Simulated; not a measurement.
# NaF (model cell, started as zinc blende): vibrational entropy S against temperature, fitted and tested on a withheld row

System: NaF (model cell, started as zinc blende), 1 Na and 1 F in the cell, space group F-43m. Cell as run: a = 3.600, b = 3.600, c = 3.600 Å, angles 60.0, 60.0, 60.0°, 2 atoms. From the study “NaF (model cell, started as zinc blende): phonons and vibrational spectra”.

Method: DFT PBEsol, scalar-relativistic, plane waves, PAW; PAW set soft_1. Settings shared by all rows: cutoff 420 eV, 8×8×8 k-mesh, 4×4×4 q-mesh, fixed occupations, PAW set soft 1. The program's warnings: phonon interpolation lacks quadrupole term. Without the field, the optical modes at Γ form one degenerate level at 279 cm⁻¹. With the macroscopic field of the longitudinal modes the top of the zone-centre spectrum lies at 396 cm⁻¹, against 279 cm⁻¹ without it. The starting cell was built on a prototype and not taken from a measurement, so the phase need not exist. These are harmonic frequencies at zero temperature: anharmonic shifts, linewidths and thermal expansion are left out.

Harmonic thermodynamic functions per atom, from the density of states. Interpolated from a 4×4×4 q mesh.

The table, with one value held back:

```tsv
temperature (K)	vibrational entropy S (J/mol-atom/K)
0	0.00
50	2.69
100	8.52
200	20.01
300	28.71
400	?
500	40.67
600	45.08
700	48.84
800	52.12
900	55.02
1000	57.62
```

What vibrational entropy S should the row at temperature = 400 K hold? Fit a suitable law to the other rows.

**Law.** At high temperature the harmonic entropy is S = 3R [ln(T/θ₀) + 1] + b/T², with kθ₀ the geometric mean of ħω, so S − 3R ln T is a straight line in 1/T² (3R = 24.943 J/(mol K), T in K). Only rows from 300 K up are used. In symbols, S − 3R ln T = c0 + c1 (10⁴/T²), with vibrational entropy S in J/mol-atom/K.

**Fit.** Least squares on 7 rows: the means are 0.0338953 for 10⁴/T² and -114.415 for S − 3R ln T; the sums about the means are Sxx = 0.00758787 and Sxy = 0.084028. So c1 = Sxy/Sxx = 11.074 and c0 = -114.415 − c1 × 0.0338953 = -114.791.

```tsv
temperature (K)	10⁴/T²	S − 3R ln T	computed	fit	computed − fit
300	0.11111	-113.5617	28.71	28.711	-0.001
500	0.04	-114.3435	40.67	40.665	0.005
600	0.027778	-114.4812	45.08	45.078	0.002
700	0.020408	-114.5662	48.84	48.841	-0.001
800	0.015625	-114.6169	52.12	52.119	0.001
900	0.012346	-114.6549	55.02	55.021	-0.001
1000	0.01	-114.6829	57.62	57.623	-0.003
```

The intercept is 3R (1 − ln θ₀), so θ₀ = exp(1 − c0/3R) = 271 K, or 188 cm⁻¹.

**Prediction.** At temperature = 400 K, 10⁴/T² = 0.0625, the fit gives S − 3R ln T = -114.0989, so the law predicts 35.349 J/mol-atom/K. The computed value is 35.36 J/mol-atom/K, 0.011 above the prediction (under 0.1 % of it). The row lies between fitted rows, so this is an interpolation.

Run time: 39 s on 4 threads of Intel Xeon Platinum 8488C (Sapphire Rapids), shared host (DFPT phonons, PBEsol, NaF, 2 atoms, k-mesh 8×8×8, cutoff 420 eV, q-mesh 4×4×4).

[Logs are printed without paths, hosts, clocks, repeated set-up lines and the standing remarks that a program may print on its own settings, such as how far it seeks lower states.]

[Hosts, paths, dates, database ids (printed as entryN), source tags and the programs' standing remarks are cut or masked in the printed files.]
